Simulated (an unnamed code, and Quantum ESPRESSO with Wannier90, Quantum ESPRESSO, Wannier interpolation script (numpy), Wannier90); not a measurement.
**1 ML Cr on Nb(001), 1 substrate layers: Hall conductivities by two programs**

Aim: run one cell of 1 ML Cr on Nb(001), 1 substrate layers through two programs and see how far the Hall conductivities agree.

Main program and level: unnamed code, and Quantum ESPRESSO with Wannier90; PBE, plane waves, spinors with spin–orbit coupling; Wannier interpolation.

**1. Set-up**

The cell holds 2 atoms: 1 Nb and 1 Cr. Its edges and angles: a = 3.328 Å, b = 3.328 Å, c = 15.366 Å, α = 90.0°, β = 90.0°, γ = 90.0°. pseudomorphic film on a typed substrate lattice, hard-sphere layer spacings, unrelaxed, 14 A of vacuum. Vacuum lies along c.

Coordinates:

```cif
data_structure
_symmetry_space_group_name_H-M 'P 1'
_symmetry_Int_Tables_number 1
_cell_length_a 3.3279
_cell_length_b 3.3279
_cell_length_c 15.3662
_cell_angle_alpha 90.000
_cell_angle_beta 90.000
_cell_angle_gamma 90.000
_cell_volume 170.18
loop_
_atom_site_label
_atom_site_type_symbol
_atom_site_fract_x
_atom_site_fract_y
_atom_site_fract_z
_atom_site_occupancy
Nb1 Nb 0.00000 0.00000 0.45554 1
Cr2 Cr 0.50000 0.50000 0.54446 1
```

 

**2. The state with spin–orbit coupling, the unnamed code**

Without spin–orbit coupling the anomalous Hall conductivity of a collinear magnet vanishes, so the run uses two-component states. It also sets the energy scale for the windows of the Wannier step. With the coupling on, the direction of the moments lowers the symmetry and decides which components may be finite. A path through the zone is solved too, as a test for the model.

Starting order: parallel moments, majority spin along (0.00, 0.00, 1.00).

File input.yaml:

```yaml
crystal:
  lattice:
    - [3.3279, 0.0, 0.0]
    - [0.0, 3.3279, 0.0]
    - [0.0, 0.0, 15.366202]
  atoms:
    - { symbol: Nb, position: [0.0, 0.0, 0.455545] }
    - { symbol: Cr, position: [0.5, 0.5, 0.544455], spin: 2.5, spin_axis: [0.0, 0.0, 1.0] }
kpoints:
  mp_grid: { grid: [6, 6, 1] }
  band_path:
    path: [[0.0, 0.0, 0.0], [0.0, 0.5, 0.0], [0.5, 0.5, 0.0], [0.0, 0.0, 0.0]]
    npoints: 15
scf:
  occupations: { method: fermi_dirac, width: 0.05 }
  n_extra_bands: 27
  max_iter: 120
hamiltonian:
  xc: pbe
  pseudopotentials: { kind: nc_fr }
magnetization:
  noncollinear: true
  spin_orbit: true
basis:
  ecutwfc: 1020.0
output:
  write_bands: true
  eigenvalues: true
checkpoint:
  write: ck
```

Run with:

```
dft run input.yaml --threads 2 --pin off --max-ram 6144MiB --backend cpu --events-out ev --progress --plain --runs-dir out
```

Numbers of over 12 decimals in the logs are rounded to 6 here.

The log of the run:

```text
Warning: basis.ecutwfc = 1020 eV is below the records' recommended 1278.935154 eV, and the density's cutoff is lower with it unless basis.ecutrho_ratio is high enough to keep the records' density cutoff: compare with a run at a higher cutoff
scf.n_extra_bands = 27 over 27 filled bands (N_el = 27.0): the run solves 54 bands
Engine: dft, aarch64-unknown-linux-gnu
Pseudopotentials: kind: nc_fr
[...]
k-point 0: bands = [... 23 lower, -0.5900, -0.5538, -0.1718, -0.0445, 0.9348, 0.9843, 1.0729, 1.0804, ... 23 higher]
  k-point 1: bands = [... 23 lower, -0.7901, -0.6103, -0.2423, 0.3383, 0.6232, 0.8786, 0.9330, 1.1371, ... 23 higher]
  k-point 2: bands = [... 23 lower, -0.8515, -0.6305, -0.4235, 0.1348, 0.4743, 0.8454, 1.3703, 1.5421, ... 23 higher]
  k-point 9: bands = [... 23 lower, -0.4320, 0.1300, 0.3385, 0.4580, 0.4634, 1.6031, 1.6718, 2.1094, ... 23 higher]
[key lines of the parts left out:]
SCF converged after 16 iterations
Magnetization: |M| = 1.1926 μB,  M = (-0.0000, -0.0000, +1.1926) μB
Free energy (F): -4112.726530 eV
Fermi energy:    0.363451 eV
```

Elapsed: 2.2 min, on 2 threads of Arm Neoverse V2, shared host; peak memory 1.9 GiB; 4.4 min of CPU time.

Read from the output:

```
Fermi energy  : 0.3635 eV
magnetization : 1.193 μB
```

The run ends ferrimagnetic, in the typed pattern.

The cutoff lies under the one recommended for these potentials, to save time; total energies need not be converged at it.

**3. Overlaps and projections**

Hall sums need up to millions of k-points, far too many to solve directly. Wannier functions carry the Hamiltonian from a coarse mesh to any point. States in the frozen window are kept exactly on the mesh, and the wide outer window gives the s and p orbitals states to project on.

Trial orbitals: Nb 5s, Nb 5p, Nb 4d, Cr 4s, Cr 4p and Cr 3d (36 spinor functions). The windows are counted from the Fermi energy of the run before: outer to 38.0 eV above it, frozen to 3.0 eV.

input.yaml, the sections that differ from step 2:

```yaml
kpoints:
  mp_grid: { grid: [6, 6, 1] }
checkpoint:
  read: ck
  post_process_only: true
output:
  wannier:
    kmesh: [4, 4, 1]
    projections:
      - { species: Nb, l: s, shell: 5 }
      - { species: Nb, l: p, shell: 5 }
      - { species: Nb, l: d, shell: 4 }
      - { species: Cr, l: s, shell: 4 }
      - { species: Cr, l: p, shell: 4 }
      - { species: Cr, l: d, shell: 3 }
    seedname: w
    disentanglement:
      window: [-4.45, 38.36]
      frozen_window: [-4.45, 3.36]
      conv_tol: 1.0e-07
      mix: 1.0
    minimise: true
    conv_tol: 1.0e-05
    max_iter: 1500
    write_tb: true
    ahc: { kmesh: [16, 16, 1], sigma_tolerance_s_per_cm: 10.0 }
# crystal, scf, hamiltonian, magnetization, basis: as in step 2
```

The log of the run:

```text
[...]
Nb: the file doesn't list 5p, so it is added from the neutral free atom
Cr: the file doesn't list 4p, so it is added from the neutral free atom
[...]
Crystal: 2 atoms, lattice volume = 170.179 Å³
Basis set: ecut = 1020 eV, 12657 PW (Γ)
Bands: 54, of which v1, the nominal top of the filled ones, is band 27 counted from 1 (26 counted from 0)
Symmetry: 4 space group operations + 4 with time reversal
[...]
WARN: <dir> 214 periodic images of 206 elements of H(R) lie 4.88e-4 to 1.95e-3 Å beyond their element's nearest image, near the 9.77e-4 Å window within which an element is shared among its images; whether they share it moves the interpolated H(k) by 2.0e-2 eV (Frobenius norm, root mean square over the Brillouin zone); at the model's own mesh points H(k) does not change
[key lines of the parts left out:]
Magnetization: |M| = 1.1926 μB,  M = (-0.0000, -0.0000, +1.1926) μB
Free energy (F): -4112.726530 eV
Fermi energy:    0.363451 eV
```

Run time: 9.8 min. Hardware: 2 threads; peak memory 3.4 GiB; 19 min of CPU time.

This step gave:

| Quantity | Value |
| --- | --- |
| gauge-invariant spread | 33.80 Å² |
| total spread | 40.03 Å² |
| line searches of the spread | 78 |
| subspace iterations | 1928 |
| mean miss of frozen states between mesh points | 0.01329 eV |

The run warns that some states missed the solver's threshold; the test on the path below shows whether that reached the model.

**4. Berry-phase sums**

Now the model is summed over the zone. Several meshes show the convergence; the finer ones use the symmetry of the state to skip equivalent points.

A script picks the subspace from the projections, lowers the spread by a short descent, and takes spin and orbital operators from the orthonormalised projections. Pairs of states closer than 0.02 eV are damped in the spin and orbital sums (the key broadening serves the optics alone). Meshes are rounded to multiples of the Wannier mesh, and the results are averaged over the point group, which imposes its zeros and equalities. The tops of the windows are set anew from the energies on the Wannier mesh. The cell holds 15.4 Å along the normal, vacuum included. Logs give S/cm of that cell; tables and results give the sheet's conductance, and components with a current or field along the normal have no meaning. The axis is that of the majority spin, which the programs print as a positive magnetization.

File berry.in:

```
seed = w
model = projections
fermi_energy = 0.36345
temperature = 300
threads = 2
electrons = 11
moments = -0.000 0.000 -1.040  -0.000 0.000 2.629
meshes = 48 48 1  104 104 1  156 156 1
reduce_mesh = true
outer_window = -4.45 38.01
frozen_window = -4.45 3.36
subspace_iterations = 15
spread_steps = 150
start = atomic
broadening = 0.1
plane = -0.5 -0.5 -0.0  1 0 0  0 1 0
plane_points = 61
node_window = 0.2
node_mesh = 14
tight_binding_limit = true
bands_file = bands.tsv
path = 0 0 0  0 0.5 0  0.5 0.5 0  0 0 0
check_window = 1.5
```

Run with:

```
python berry.py berry.in
```

The log of the run:

```text
Wannier interpolation of Berry-phase quantities

 bands 230, functions 36, k-points 16 (4 4 1), neighbours 6
 states in the outer window: 190 to 213; frozen: 20 to 23
 subspace: Omega_I = 35.0233 A^2 after 15 iterations; least singular value of the projections 7.94e-02; spread descent 41 steps; share on the trial orbitals 0.9461
 total spread 48.7849 A^2
   n      centre (A)                     spread (A^2)
   1    0.0000    0.0000    7.7556     1.3684
   2    0.0000    0.0000    7.7908     1.3526
   3    0.0000    0.0000    5.5376     1.7940
   4    0.0000    0.0000    5.5954     1.8200
   5    0.0000    0.0000    6.3886     2.0836
   6    0.0000    0.0000    6.3752     2.0655
[...]
sums are averaged over 8 operations of the point group (4 with time reversal)
 Fermi level of the model for 11 electrons at 300 K: 0.3407 eV (-23 meV from the typed one)

 bands on the path within 1.5 eV of the Fermi level: miss against the run's own, r.m.s. 23.9 meV, largest 125 meV (935 levels)
 model ready after 8 s

 anomalous Hall conductivity at the Fermi level (S/cm)
   mesh            T = 0: yz          zx          xy    |  T: yz          zx          xy       seconds   points summed
   48   48    1          0.0         0.0       -78.3  |         0.0         0.0      -382.2       2.9      2304
  104  104    1          0.0         0.0      -106.1  |         0.0         0.0      -349.7       2.0      1680
  156  156    1          0.0         0.0      -111.6  |         0.0         0.0      -239.0       4.3      3360
 mesh 48 48 1: spin Hall z:xy x:yz y:zx     104.3      -2.8      10.2; orbital     568.8      76.0     287.9; Nernst   0.000   0.000   1.985
 mesh 104 104 1: spin Hall z:xy x:yz y:zx      83.4      -2.8      10.2; orbital     564.2      76.0     282.2; Nernst   0.000   0.000   0.873
 mesh 156 156 1: spin Hall z:xy x:yz y:zx      65.2      -2.8       9.8; orbital     556.8      76.0     276.7; Nernst   0.000   0.000   0.551
 without the off-diagonal position elements, mesh 104 104 1, at T:         0.0         0.0      -349.5
 largest part removed by the averaging on the shifted mesh 48 48 1 (noise of model and mesh): ahc 0, shc 3, ohc 26

 at the Fermi level, T = 300 K: states below 11.000, density of states 3.024 /eV a cell
 anomalous Nernst conductivity yz zx xy (A/(m K)):     0.000     0.000     0.551
 plasma energies xx yy zz (eV):    2.295    2.295    0.000
 spin moment of the model (muB):    0.000    0.000    1.175
 orbital moment about the atoms (muB):   0.0000   0.0000   0.0291
 spin Hall conductivity ((hbar/e) S/cm); rows current, columns field
   x         0.0        0.0        0.0
             0.0        0.0       -2.8
             0.0       -9.8        0.0
   y         0.0        0.0        2.8
             0.0        0.0        0.0
             9.8        0.0        0.0
   z         0.0       65.2        0.0
           -65.2        0.0        0.0
             0.0        0.0        0.0
 orbital (atom-centred) Hall conductivity ((hbar/e) S/cm); rows current, columns field
   x         0.0        0.0        0.0
             0.0        0.0       76.0
             0.0     -276.7        0.0
   y         0.0        0.0      -76.0
             0.0        0.0        0.0
           276.7        0.0        0.0
   z         0.0      556.8        0.0
          -556.8        0.0        0.0
             0.0        0.0        0.0
 Berry curvature dipole D_ab:   0.0000   0.0003   0.0000  -0.0003   0.0000   0.0000   0.0000   0.0000   0.0000

[...]
curvature map on 61 x 61 points: largest |Omega| x y z (A^2)        2.6        2.6      689.2

 touching points of neighbouring bands within 0.2 eV: 0 found (0 s; the search isn't exhaustive)
    k (fractional)              lower band  E-EF (eV)  Chern number

 done after 21 s
```

Run time: 22 s. Hardware: 2 threads; peak memory 0.42 GiB.

Counting electrons on the dense mesh moves the Fermi energy by -23 meV from the typed one; the mesh and smearing of the self-consistent run and the miss of the model all enter. All sums of the script use the moved value.

The model follows the run's bands within 1.5 eV of the Fermi energy to 24 meV r.m.s. and 125 meV at worst, inside the 50 and 400 meV that were set as limits.

On the meshes from coarse to fine the Hall conductance at 300 K reads -1.516, -1.387 and -0.948 e²/h. The last step changes it by about 46 %, so the sum is not converged.

On the meshes from coarse to fine the spin Hall component z:xy at 300 K reads 0.414, 0.331 and 0.259 (hbar/e) e²/h. The last step changes it by about 28 %, so the sum is not converged.

T = 300 K, mesh [156, 156, 1]. Table of anomalous Hall conductivity, xy by shift of the Fermi energy, zero at the neutral filling:

```csv
shift of the Fermi energy (eV),"anomalous Hall conductivity, xy (e²/h)"
-1.50,-0.087
-1.40,0.067
-1.35,-0.144
-1.25,0.051
-1.20,0.008
-1.10,0.139
-1.00,-0.272
-0.95,-0.107
-0.85,0.234
-0.75,0.555
-0.70,0.258
-0.60,0.035
-0.55,0.047
-0.45,-0.001
-0.35,0.004
-0.30,-0.008
-0.20,-0.122
-0.10,-0.491
-0.05,-0.694
0.00,-0.948
0.05,-0.777
0.10,-0.153
0.20,0.465
0.30,0.558
0.35,0.392
0.45,-0.025
0.55,0.267
0.60,0.343
0.70,-0.059
0.75,0.094
0.85,0.18
0.95,0.553
1.00,0.808
1.10,1.84
1.20,1.98
1.25,1.05
1.35,0.254
1.40,0.123
1.50,0.03
```

T = 300 K, mesh [156, 156, 1]. Spin Hall conductivity, z:xy against shift of the Fermi energy, zero at the neutral filling:

```csv
shift of the Fermi energy (eV),"spin Hall conductivity, z:xy ((hbar/e) e²/h)"
-1.50,-0.094
-1.35,0.043
-1.20,-0.455
-1.05,-0.146
-0.95,0.089
-0.80,-0.188
-0.65,-0.007
-0.50,0.054
-0.35,0.049
-0.20,0.057
-0.05,-0.061
0.00,0.259
0.05,0.332
0.20,0.215
0.35,0.212
0.50,0.247
0.65,1.28
0.80,0.712
0.95,0.01
1.05,-0.344
1.20,-0.586
1.35,0.062
1.50,0.188
```

**5. Self-consistent run, Quantum ESPRESSO**

The second program starts from the same cell and the same pattern of moments (typed as fractions of the valence charge, somewhat larger).

Starting order: parallel moments, majority spin along (0.00, 0.00, 1.00).

File scf.in:

```
&control
  calculation = 'scf', prefix = 'w', outdir = './tmp', pseudo_dir = './pseudo'
/
&system
  ibrav = 0, nat = 2, ntyp = 2
  ecutwfc = 80
  occupations = 'smearing', smearing = 'fd', degauss = 0.003675
  nbnd = 55
  noncolin = .true., lspinorb = .true.
  starting_magnetization(2) = 0.268, angle1(2) = 0.0000, angle2(2) = 0.0000
/
&electrons
  conv_thr = 1e-09, mixing_beta = 0.4, mixing_mode = 'plain', electron_maxstep = 100
/
CELL_PARAMETERS angstrom
 3.32790000 0.00000000 0.00000000
 0.00000000 3.32790000 0.00000000
 0.00000000 0.00000000 15.36620200
ATOMIC_SPECIES
 Nb 1.0 Nb.upf
 Cr 1.0 Cr.upf
ATOMIC_POSITIONS crystal
 Nb 0.00000000 0.00000000 0.45554500
 Cr 0.50000000 0.50000000 0.54445500
K_POINTS automatic
 6 6 1 0 0 0
```

Run with:

```
OMP_NUM_THREADS=1 mpirun -n 2 pw.x -nk 2 -in scf.in > scf.out
```

The log of the run:

```text
[excerpt: banner, timings and solver notes left out]
Program PWSCF v.7.5 starts
     bravais-lattice index     =            0
     lattice parameter (alat)  =       6.2888  a.u.
     unit-cell volume          =    1148.4277 (a.u.)^3
     number of atoms/cell      =            2
     number of atomic types    =            2
     number of electrons       =        27.00
     number of Kohn-Sham states=           55
[...]
Called by *egterg:
     Called by h_psi:
     General routines
     Parallel routines
=------------------------------------------------------------------------------=
   JOB DONE.
=------------------------------------------------------------------------------=
=------------------------------------------------------------------------------=
   JOB DONE.
=------------------------------------------------------------------------------=
[key lines of the parts left out:]
total magnetization       =     0.00    -0.00     1.19 Bohr mag/cell
!    total energy              =    -302.28242367 Ry
the Fermi energy is     0.3639 ev
convergence has been achieved in  18 iterations
```

Read from the output:

* Fermi energy: 0.3639 eV
* magnetization: 0, 0, 1.19 μB
* absolute magnetization: 5.09 μB

The run ends ferrimagnetic, in the typed pattern.

**6. Non-self-consistent run**

This interface needs every point of a uniform mesh, without symmetry, and many empty states for the outer window.

File nscf.in:

```
&control
  calculation = 'nscf', prefix = 'w', outdir = './tmp', pseudo_dir = './pseudo', verbosity = 'low'
/
&system
  ibrav = 0, nat = 2, ntyp = 2
  ecutwfc = 80
  occupations = 'smearing', smearing = 'fd', degauss = 0.003675
  nbnd = 176
  noncolin = .true., lspinorb = .true.
  starting_magnetization(2) = 0.268, angle1(2) = 0.0000, angle2(2) = 0.0000
  nosym = .true., noinv = .true.
/
&electrons
  conv_thr = 1e-09, mixing_beta = 0.4, mixing_mode = 'plain', electron_maxstep = 100, diago_full_acc = .true.
/
CELL_PARAMETERS angstrom
 3.32790000 0.00000000 0.00000000
 0.00000000 3.32790000 0.00000000
 0.00000000 0.00000000 15.36620200
ATOMIC_SPECIES
 Nb 1.0 Nb.upf
 Cr 1.0 Cr.upf
ATOMIC_POSITIONS crystal
 Nb 0.00000000 0.00000000 0.45554500
 Cr 0.50000000 0.50000000 0.54445500
K_POINTS crystal
16
 0.0000000000 0.0000000000 0.0000000000 0.06250000
 0.0000000000 0.2500000000 0.0000000000 0.06250000
 0.0000000000 0.5000000000 0.0000000000 0.06250000
 ... (the rest of the uniform mesh)
```

Run with:

```
OMP_NUM_THREADS=1 mpirun -n 2 pw.x -nk 2 -in nscf.in > nscf.out
```

The log of the run:

```text
[excerpt: banner, timings and solver notes left out]
[banner, memory and clock lines left out]
     bravais-lattice index     =            0
     lattice parameter (alat)  =       6.2888  a.u.
     unit-cell volume          =    1148.4277 (a.u.)^3
     number of atoms/cell      =            2
     number of atomic types    =            2
     number of electrons       =        27.00
     number of Kohn-Sham states=          176
     kinetic-energy cutoff     =      80.0000  Ry
     charge density cutoff     =     320.0000  Ry
[...]
26.3941  26.5405  26.7182  26.8002  26.9564  27.0311  27.1574  27.1936
    27.2588  27.3530  27.8459  28.2028  28.4285  28.4694  28.4890  28.5865
    28.6365  28.7474  29.3573  29.4189  29.4409  29.5430  29.7249  29.8307
    30.2735  30.3348  30.7044  30.8281  30.9294  31.1468  31.5232  31.5331
    31.5385  31.6302  31.7785  31.7949  31.8724  31.9772  32.1552  32.5606
     the Fermi energy is     0.3335 ev
     (compare with:     0.3639 eV, computed in scf)
     XML data file, pseudopotentials, collected wavefunctions
```

**7. The interface to Wannier90**

Overlaps between neighbouring points give spreads and the position operator; the spin matrices serve the spin current.

File pw2wan.in:

```
&inputpp
  outdir = './tmp', prefix = 'w', seedname = 'w'
  write_mmn = .true., write_amn = .true., write_spn = .true., spn_formatted = .true.
/
```

Run with:

```
OMP_NUM_THREADS=1 mpirun -n 2 pw2wannier90.x -in pw2wan.in > pw2wannier90.out
```

The log of the run:

```text
[excerpt: banner, timings and solver notes left out]
[banner, memory and clock lines left out]
     Reading nscf_save data
     ./tmp/w.save/
     IMPORTANT: XC functional enforced from input :
     Exchange-correlation= PBE
                           (   1   4   3   4   0   0   0)
     Any further DFT definition will be discarded
     Please, verify this is what you really want
     Reading collected, re-writing distributed wavefunctions
      Spin CASE ( non-collinear )
  Wannier mode is: standalone
  -----------------
  *** Reading nnkp
  -----------------
[...]
0.000000    0.000000    2.103404  1  1  1    1.000000
[... cut ...]
  *** Compute  A projections
  Number of local k points =       16
  AMN calculated
  ---------------
  *** Compute  M
  ---------------
  Number of local k points =       16
  MMN calculated
  ------------------
  *** Compute  Spin
  ------------------
  Number of local k points =       16
  SPIN calculated
  *** Orbital terms are not computed
  *** SHC terms are not computed
  ----------------
  *** Write bands
  ----------------
  *** Plot info is not printed
  *** Parity info is not printed
  ------------
  *** Stop pp
  ------------
     Internal routines:
     Internal routines:
```

Hardware: 2 MPI ranks.

[end of part 1 of 2]

[Logs and program files are shortened in this print: banners, set-up blocks, solver, clock and traceback lines can be left out without a mark of their own.]

[Logs are printed without paths, hosts, clocks, repeated set-up lines and the standing remarks that a program may print on its own settings, such as how far it seeks lower states.]

[Hosts, paths, dates, database ids (printed as entryN), source tags and the programs' standing remarks are cut or masked in the printed files.]

[Where a cell is said to come from a database of computed structures, the database is the Materials Project.]

[Lattice constants of own cells that a recipe calls measured were typed without a cited source.]
